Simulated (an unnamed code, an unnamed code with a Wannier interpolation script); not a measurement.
**From a coarse GW mesh to bands everywhere: SnS2 (1T monolayer)**

Aim: the G0W0 bands of SnS2 (1T monolayer) along the symmetry lines, with the gap off the mesh.

Method: PBE, Wannier functions and G0W0, plane waves, PAW, in the unnamed code.

## Step 1: The starting structure

The cell holds 3 atoms: 1 Sn and 2 S. Its edges and angles: a = 3.705 Å, b = 3.705 Å, c = 29.100 Å, α = 90.0°, β = 90.0°, γ = 120.0°. Vacuum lies along c.

The structure was relaxed with PBE. The structure was generated from a model, not taken from a measurement. The runs that relaxed it are not among those shown. The default PAW set here is soft_2. Its files were made with PBE. The Coulomb interaction is cut off across the vacuum.

## Step 2: PBE bands

The cheap functional maps the bands first; the places of the edges decide which points the dearer methods must see.

This step: DFT, PBE, plane waves, PAW.

File input.yaml:

```yaml
crystal:
  lattice:
    - [3.7045656243, 0.0, 0.0]
    - [-1.8522828121, 3.2082479406, 0.0]
    - [0.0, 0.0, 29.1]
  atoms:
    - { symbol: Sn, position: [0.0, 0.0, 0.5] }
    - { symbol: S, position: [0.3333333333, 0.6666666667, 0.550736403] }
    - { symbol: S, position: [0.6666666667, 0.3333333333, 0.449263597] }
  periodic: [true, true, false]
kpoints:
  mp_grid: { grid: [12, 12, 1] }
  band_path:
    path:
      - [0, 0, 0]
      - [0.5, 0, 0]
      - [0.3333333333333, 0.3333333333333, 0]
      - [0, 0, 0]
    npoints: 10
hamiltonian:
  xc: pbe
scf:
  occupations: { method: fermi_dirac, width: 0.02 }
  n_extra_bands: 169
output:
  eigenvalues: true
  forces: true
  stress: true
  fatbands: true
  write_density: true
  write_potential: true
  elf: true
  volumetric_format: npy
```

On the command line:

```
> dft run input.yaml --threads 12 --pin off --max-ram 27648MiB --backend cpu --events-out ev --progress --plain --runs-dir out
```

Numbers of over 12 decimals in the logs are rounded to 6 here.

Output:

```text
scf.n_extra_bands = 169 over 13 filled bands (N_el = 26.0): the run solves 182 bands
Engine: dft, x86_64-unknown-linux-gnu
Pseudopotentials: kind: paw
Pseudopotential: Sn, paw, valence charge 14, recommended cutoff 420 eV (normal), Sn.paw
Pseudopotential: S, paw, valence charge 6, recommended cutoff 420 eV (normal), S.paw
Functional definition: PBE
  parameter kappa = 0.804
  parameter beta = 0.066725
  exchange = pbe_x(kappa = kappa, mu = beta*pi^2/3)
  correlation = pbe_c(beta = beta)
Crystal: 3 atoms, lattice volume = 345.858 Å³
Basis set: ecut = 420 eV, 6793 PW (Γ), exchange–correlation on 50×50×400 points (8 copies of the dense FFT grid, shifted against one another)
Bands: 182, of which v1, the nominal top of the filled ones, is band 13 counted from 1 (12 counted from 0)
Symmetry: 12 space group operations
Space group: P-3m1 (ITA 164), of the structure as read, at distance tolerance 7.0e-5 Å
k-points: 19 of 144
Non-local potential: Sn, projectors of the file, l = 0: 2, l = 1: 2, l = 2: 2, l = 3: 2
Non-local potential: S, projectors of the file, l = 0: 2, l = 1: 2, l = 2: 2
PAW form: soft (Blöchl's): semilocal exchange-correlation on the pseudo side does not see the compensation charge
PAW one-centre angular grid: Sn, 590 points (default); XC on 64 Gauss nodes
PAW one-centre angular grid: S, 110 points (default); XC on 64 Gauss nodes
Initial density: superposition of atomic densities (neutral atoms: chi_scale 0, normalization atom), corrected by the library's trained network
Initial wavefunctions: pseudopotential atomic-orbital guess
Functional: x = pbe(κ = 0.804, μ = 0.219515), c = pbe(β = 0.066725)
SCF iter   1: F=—  HF=-7829.478750 eV  |F-HF|=—  |Δ(HF+E_count)|=         —  Δρ=7.41e-4  dr2=4.90e-3  ethr=1.77e-3  ⟨swp⟩=6.3  Hψ=18720  notcnv=0  defer=2708
preconditioner: auto → none  [insulator: Δε(μ)=1.566 eV  Ē_g=37.476 eV  σ=0.020 eV  W_gap=1.00  n_scr=16 (ndim 8)  ℏωp=10.2 eV  f_vac=0.768  D(μ)=0.00/eV (n_scr^D=0)  ε∞_Penn≈1.1]
SCF iter   2: F=—  HF=-7829.477402 eV  |F-HF|=—  |Δ(HF+E_count)|=   1.35e-3  Δρ=5.19e-4  dr2=2.52e-3  ethr=1.88e-5  ⟨swp⟩=2.2  Hψ=4254  notcnv=0  defer=3100
SCF iter   3: F=—  HF=-7829.477200 eV  |F-HF|=—  |Δ(HF+E_count)|=   2.02e-4  Δρ=2.19e-4  dr2=2.57e-4  ethr=9.70e-6  ⟨swp⟩=2.7  Hψ=609  notcnv=0  defer=3100
SCF iter   4: F=—  HF=-7829.477615 eV  |F-HF|=—  |Δ(HF+E_count)|=   4.16e-4  Δρ=9.07e-5  dr2=3.31e-5  ethr=9.88e-7  ⟨swp⟩=3.7  Hψ=804  notcnv=0  defer=3100
SCF iter   5: F=—  HF=-7829.477882 eV  |F-HF|=—  |Δ(HF+E_count)|=   2.67e-4  Δρ=2.10e-5  dr2=2.40e-6  ethr=1.27e-7  ⟨swp⟩=2.8  Hψ=822  notcnv=0  defer=3100
SCF iter   6: F=-7829.477903 eV  HF=-7829.477903 eV  |F-HF|=6.47e-8  |Δ(HF+E_count)|=   2.07e-5  Δρ=2.66e-6  dr2=2.49e-8  ethr=3.85e-10  ⟨swp⟩=35.6  Hψ=53414  notcnv=0
SCF 1 converged in 6 iterations: F = -7829.477903 eV  dr2 = 2.49e-8
[...]
NSCF: frozen V_eff on 31 k-points
SCF converged after 6 iterations
Free energy (F): -7829.477903 eV
Harris-Foulkes:  -7829.477903 eV  (|F-HF|=6.47e-8)
Internal energy: -7829.477903 eV  (E = F + TS)
E sigma→0 (E₀):  -7829.477903 eV
Fermi energy:    -6.038554 eV
--- Per-component energies (eV) ---
  E_band       = -458.851356
  E_kinetic    = 399.056052
  E_local      = -31890.975701  (includes V_loc(G=0)·N_el)
  E_nonlocal   = 26.835669
  E_hartree    = 15824.399456
  E_xc         = -574.006429
  E_vxc        = -267.771578  (∫ρ·V_xc dr)
  E_paw        = -5343.128170  (= ΣΔE_a)
  E_vpaw       = -374.811855  (= ΣTr[D̂ρ^β])
  E_aug_tail   = 0.000003  (compensation charges beyond the density's cutoff)
  E_ewald      = 13728.341218
  E_smearing   = -0.000000  (= −TS)
  E_closure    = 0.000000  (closes the sum)
  Σ components = -7829.477903   (vs F -7829.477903, Δ=0.00e0)
--- Forces (eV/Å), atoms counted from 1 ---
  atom   1  Sn     0.00000000     0.00000000     0.00000000
  atom   2  S     -0.00000000     0.00000000     0.00906312
  atom   3  S      0.00000000     0.00000000    -0.00906312
  max |Σ_I F_I| component: 2.78e-17 eV/Å
--- 2D stress c σ (N/m, compression-positive) ---
       -0.061917      -0.000000      -0.000000
       -0.000000      -0.061917       0.000000
        0.000000       0.000000       0.000000
  P = ½ c Tr σ = -0.0619 N/m
--- Band table (eV; the first three rows and the last of 19) ---
  k-point 0: bands = [... 9 lower, -7.3083, -7.3083, -6.9399, -6.9399, -4.5277, -3.0480, -1.4395 (-1.4395°), -1.4395 (-1.4395°), ... 165 higher]
  k-point 1: bands = [... 9 lower, -7.5331, -7.5236, -7.2152, -6.8650, -4.2301, -2.6588, -1.5686 (-1.5686°), -1.2725 (-1.2725°), ... 165 higher]
  k-point 2: bands = [... 9 lower, -7.9438, -7.8557, -7.4436, -6.8372, -3.9861, -2.2054, -1.2229 (-1.2229°), -0.8719 (-0.8719°), ... 165 higher]
  k-point 18: bands = [... 9 lower, -10.2503, -9.8303, -7.3902, -7.3902, -4.1698, -0.6337, -0.6337, 0.6319, ... 165 higher]
  ° read free of the cell's end (the report's vacuum.weakly_bound_levels)
```

Run time: 12 s. Hardware: 12 threads of Intel Xeon 6975P-C (Granite Rapids), shared host; peak memory 3.3 GiB; 2 min of CPU time.

The column dr2 measures how far the density is from self-consistency, as an energy; F and HF (Harris–Foulkes) agree once it is small.

This step gave:

* filled bands: 13
* gap: 1.576 eV
* valence top at: k = (0.150, 0.000, 0.000)
* conduction bottom at: M
* least direct gap: 1.808 eV

The gap is indirect, with the least direct gap 0.23 eV higher.

The electronic bands at the labelled points (eV, zero at the top of the highest nominally filled band):

| point | band 10 | band 11 | band 12 | band 13 | band 14 | band 15 | band 16 | band 17 |
| --- | --- | --- | --- | --- | --- | --- | --- | --- |
| Γ | -0.47 | -0.47 | -0.11 | -0.11 | 2.31 | 3.79 | 5.40 | 5.40 |
| halfway | -1.60 | -1.53 | -0.51 | -0.06 | 2.54 | 4.88 | 6.21 | 6.36 |
| M | -2.17 | -1.90 | -0.42 | -0.23 | 1.58 | 4.79 | 6.42 | 6.45 |
| halfway | -2.93 | -2.21 | -0.64 | -0.38 | 2.31 | 5.81 | 6.22 | 6.70 |
| K | -3.42 | -3.00 | -0.56 | -0.56 | 2.66 | 6.20 | 6.20 | 7.47 |
| halfway | -2.56 | -1.20 | -0.74 | -0.27 | 2.82 | 5.53 | 5.93 | 6.34 |
| Γ | -0.47 | -0.47 | -0.11 | -0.11 | 2.31 | 3.79 | 5.40 | 5.40 |

ELF in the ca plane at fractional y = 0.000, with atoms of Sn within 0.2 Å of it. It is the smooth field of the valence electrons, not physical close to the nuclei.

Values, 6 rows by 16 columns, each cell a mean:
```
0.00 0.00 0.00 0.00 0.00 0.00 0.04 0.19 0.14 0.18 0.15 0.03 0.00 0.00 0.00 0.00
0.00 0.00 0.00 0.00 0.00 0.05 0.30 0.48 0.28 0.32 0.48 0.24 0.03 0.00 0.00 0.00
0.00 0.00 0.00 0.00 0.01 0.16 0.62 0.71 0.30 0.40 0.72 0.54 0.10 0.00 0.00 0.00
0.00 0.00 0.00 0.00 0.01 0.13 0.56 0.67 0.30 0.39 0.69 0.48 0.08 0.00 0.00 0.00
0.00 0.00 0.00 0.00 0.00 0.03 0.18 0.36 0.25 0.27 0.34 0.14 0.01 0.00 0.00 0.00
0.00 0.00 0.00 0.00 0.00 0.00 0.02 0.17 0.10 0.15 0.12 0.01 0.00 0.00 0.00 0.00
```
Columns run along c (16.0 Å, from fractional 0.20 to 0.75 of the cell), rows up along a (3.7 Å). Atoms in or near the plane, at fractional coordinates: Sn at (0.50, 0.00).

Valence density in the ca plane at fractional y = 0.000, with atoms of Sn within 0.2 Å of it. It is the smooth field of the valence electrons, not physical close to the nuclei.

Ten steps, logarithmic in the rise over the least value, from '0' (0 e/Å³) to '9' (14 e/Å³), each cell a mean:
```
00000000000000000000125898521000000000000000
00000000000000000000123565321000000000000000
00000000000000000001122232221100000000000000
00000000000000000012222111222210000000000000
00000000000000000012222111222210000000000000
00000000000000000012222111222210000000000000
00000000000000000011222222222110000000000000
00000000000000000001122444221100000000000000
00000000000000000000124787421000000000000000
00000000000000000000125898521000000000000000
```
Columns run along c (16.0 Å, from fractional 0.20 to 0.75 of the cell), rows up along a (3.7 Å). Atoms in or near the plane, at fractional coordinates: Sn at (0.50, 0.00).

## Step 3: Wannier functions (S:3p Sn:5p) on 24×24×1

Localised functions give a small Hamiltonian that interpolates between mesh points at no cost.

This step: maximally localised Wannier functions, PBE, plane waves, PAW.

input.yaml, the sections that differ from step 2:

```yaml
kpoints:
  mp_grid: { grid: [12, 12, 1] }
scf:
  occupations: { method: fixed }
  n_extra_bands: 169
output:
  wannier:
    kmesh: [24, 24, 1]
    projections: [{ species: S, l: p, shell: 3 }, { species: Sn, l: p, shell: 5 }]
    minimise: true
    write_hr: true
    seedname: w
    conv_tol: 1.0e-07
    max_iter: 4000
    disentanglement:
      window: [-11.13, 1.63]
      frozen_window: [-11.13, -2.26]
      conv_tol: 1.0e-08
# crystal, hamiltonian: as in step 2
```

Output:

```text
[...]
Crystal: 3 atoms, lattice volume = 345.858 Å³
Basis set: ecut = 420 eV, 6793 PW (Γ)
Bands: 182, of which v1, the nominal top of the filled ones, is band 13 counted from 1 (12 counted from 0)
Symmetry: 12 space group operations
[...]
k-points: 19 of 144
[...]
SCF iter   1: F=—  HF=-7829.478849 eV  |F-HF|=—  |Δ(HF+E_count)|=         —  Δρ=7.39e-4  dr2=4.85e-3  ethr=1.77e-3  ⟨swp⟩=5.0  Hψ=12499  notcnv=0  defer=3156
[...]
SCF iter   6: F=-7829.477931 eV  HF=-7829.477931 eV  |F-HF|=6.15e-8  |Δ(HF+E_count)|=   1.72e-5  Δρ=2.46e-6  dr2=2.00e-8  ethr=3.85e-10  ⟨swp⟩=25.8  Hψ=54965  notcnv=0
SCF 1 converged in 6 iterations: F = -7829.477931 eV  dr2 = 2.00e-8
[...]
NSCF: frozen V_eff on 64 k-points
the Wannier pass solved 64 of the 576 points of its mesh, and has the states at the others by symmetry: states obtained by the crystal's operations at points that were solved too leave a residual of 6.68e-13 eV (read by the count's bands and the next), within 1.11e-5 eV
SCF converged after 6 iterations
Free energy (F): -7829.477931 eV
[...]
Internal energy: -7829.477931 eV  (E = F + TS)
E sigma→0 (E₀):  -7829.477931 eV
Fermi energy:    -6.837181 eV
[...]
--- Band table (eV; the first three rows and the last of 19) ---
  k-point 0: bands = [... 9 lower, -7.3083, -7.3083, -6.9399, -6.9399, -4.5276, -3.0479, -1.4395 (-1.4395°), -1.4395 (-1.4395°), ... 165 higher]
  k-point 1: bands = [... 9 lower, -7.5331, -7.5236, -7.2152, -6.8650, -4.2300, -2.6588, -1.5684 (-1.5684°), -1.2725 (-1.2725°), ... 165 higher]
  k-point 2: bands = [... 9 lower, -7.9438, -7.8557, -7.4436, -6.8372, -3.9861, -2.2053, -1.2226 (-1.2226°), -0.8719 (-0.8719°), ... 165 higher]
  k-point 18: bands = [... 9 lower, -10.2502, -9.8302, -7.3902, -7.3902, -4.1698, -0.6336, -0.6336, 0.6319, ... 165 higher]
  ° read free of the cell's end (the report's vacuum.weakly_bound_levels)
Wannier search: line search 1 of at most 4000: gauge-dependent spread (as the search counts it) 1.1236150 Å², largest recent change 9.7e-1 Å² and fall left 1.3e-4 Å² against conv_tol 1.0e-7 Å², 0 stops escaped
```

Run time: 42 s. Hardware: 12 threads; peak memory 12 GiB; 7.7 min of CPU time.

This step gave:

| Quantity | Value |
| --- | --- |
| gauge-invariant spread | 26.35 Å² |
| diagonal spread | 0.06557 Å² |
| off-diagonal spread | 1.055 Å² |
| total spread | 27.47 Å² |
| least projectability | 0.2486 |
| localisation steps | 50 |
| disentanglement steps | 226 |
| r.m.s. interpolation error | 3.39e-5 eV |
| r.m.s. error near the gap | 3.79e-5 eV |

Near the gap the model misses directly solved bands by 0.0 meV r.m.s. and by 0 meV at most in the window tested. This tests the starting bands, not the corrections carried with them.

Wannier functions, by row:

| function | x (Å) | y (Å) | z (Å) | spread (Å²) | nearest atom | distance (Å) |
| --- | --- | --- | --- | --- | --- | --- |
| 1 | -0.013 | 2.131 | 16.04 | 2.53 | S2 | 0.02 |
| 2 | 0.017 | 2.125 | 16 | 2.48 | S2 | 0.03 |
| 3 | -0.004 | 2.16 | 16 | 2.48 | S2 | 0.03 |
| 4 | 1.839 | 1.077 | 13.06 | 2.53 | S3 | 0.02 |
| 5 | 1.869 | 1.083 | 13.1 | 2.48 | S3 | 0.03 |
| 6 | 1.849 | 1.048 | 13.1 | 2.48 | S3 | 0.03 |
| 7 | 0 | 0 | 14.55 | 4.027 | Sn1 | 0 |
| 8 | 0 | 0 | 14.55 | 4.231 | Sn1 | 0 |
| 9 | 0 | 0 | 14.55 | 4.231 | Sn1 | 0 |

Frozen up to 4.58 eV; above it the model need not follow the bands. The electronic bands at the labelled points (eV, zero at the valence-band top):

| point | band 10 | band 11 | band 12 | band 13 | band 14 | band 15 | band 16 | band 17 |
| --- | --- | --- | --- | --- | --- | --- | --- | --- |
| Γ | -0.47 | -0.47 | -0.11 | -0.11 | 2.31 | 3.79 | 5.40 | 5.40 |
| halfway | -1.60 | -1.53 | -0.51 | -0.06 | 2.54 | 4.90 | 6.36 | 6.45 |
| M | -2.17 | -1.90 | -0.42 | -0.23 | 1.58 | 4.79 | 6.45 | 6.64 |
| halfway | -2.93 | -2.21 | -0.64 | -0.38 | 2.31 | 5.81 | 6.22 | 6.70 |
| K | -3.42 | -3.00 | -0.56 | -0.56 | 2.66 | 6.20 | 6.20 | 7.47 |
| halfway | -2.56 | -1.20 | -0.74 | -0.27 | 2.82 | 5.55 | 6.01 | 6.43 |
| Γ | -0.47 | -0.47 | -0.11 | -0.11 | 2.31 | 3.79 | 5.40 | 5.40 |

The same for Kohn-Sham, solved directly:

| point | band 10 | band 11 | band 12 | band 13 | band 14 | band 15 | band 16 | band 17 |
| --- | --- | --- | --- | --- | --- | --- | --- | --- |
| Γ | -0.47 | -0.47 | -0.11 | -0.11 | 2.31 | 3.79 | 5.40 | 5.40 |
| M | -2.17 | -1.90 | -0.42 | -0.23 | 1.58 | 4.79 | 6.42 | 6.45 |
| K | -3.42 | -3.00 | -0.56 | -0.56 | 2.66 | 6.20 | 6.20 | 7.47 |
| Γ | -0.47 | -0.47 | -0.11 | -0.11 | 2.31 | 3.79 | 5.40 | 5.40 |

The first set of electronic bands as a text plot (rows in eV, shown from -4.1 to 5.4 only):

```
    5.2 |+++++                 +++                    +++++++++++
    4.8 |       +++++++++++++++                          ++
    4.4 |   ++++                                           ++
    4.0 | ++                                                 +++
    3.6 |+                                                      +
    3.2 |
    2.8 |   ++++++                    +++++++++++++++++++++++
    2.4 |+++      ++++             +++                       ++++
    2.0 |             ++        +++
    1.6 |               ++++++++
    1.2 |
    0.8 |
    0.4 |
    0.0 |***************                                   ******
   -0.4 |*****    ***********************************************
   -0.8 |*********                 ******  **********************
   -1.2 |   ******                                  **     **
   -1.6 |         ****                            **
   -2.0 |     **    ***************            ***       **
   -2.4 |       **          ****** **        **     *****
   -2.8 |         **              ** ****  **     ****
   -3.2 |           **              **** *********
   -3.6 |             **             ***************
   -3.9 |               *************
         Γ                   M           K                      Γ
```

[end of part 1 of 2]

[Paths, hosts, dates, memory and timing lines, banners, echoed tables and standing remarks are left out of the program output.]

[Logs are printed without paths, hosts, clocks, repeated set-up lines and the standing remarks that a program may print on its own settings, such as how far it seeks lower states.]

[Runs of the session that timed out or met a known fault of the program may be left out.]

[Hosts, paths, dates, database ids (printed as entryN), source tags and the programs' standing remarks are cut or masked in the printed files.]
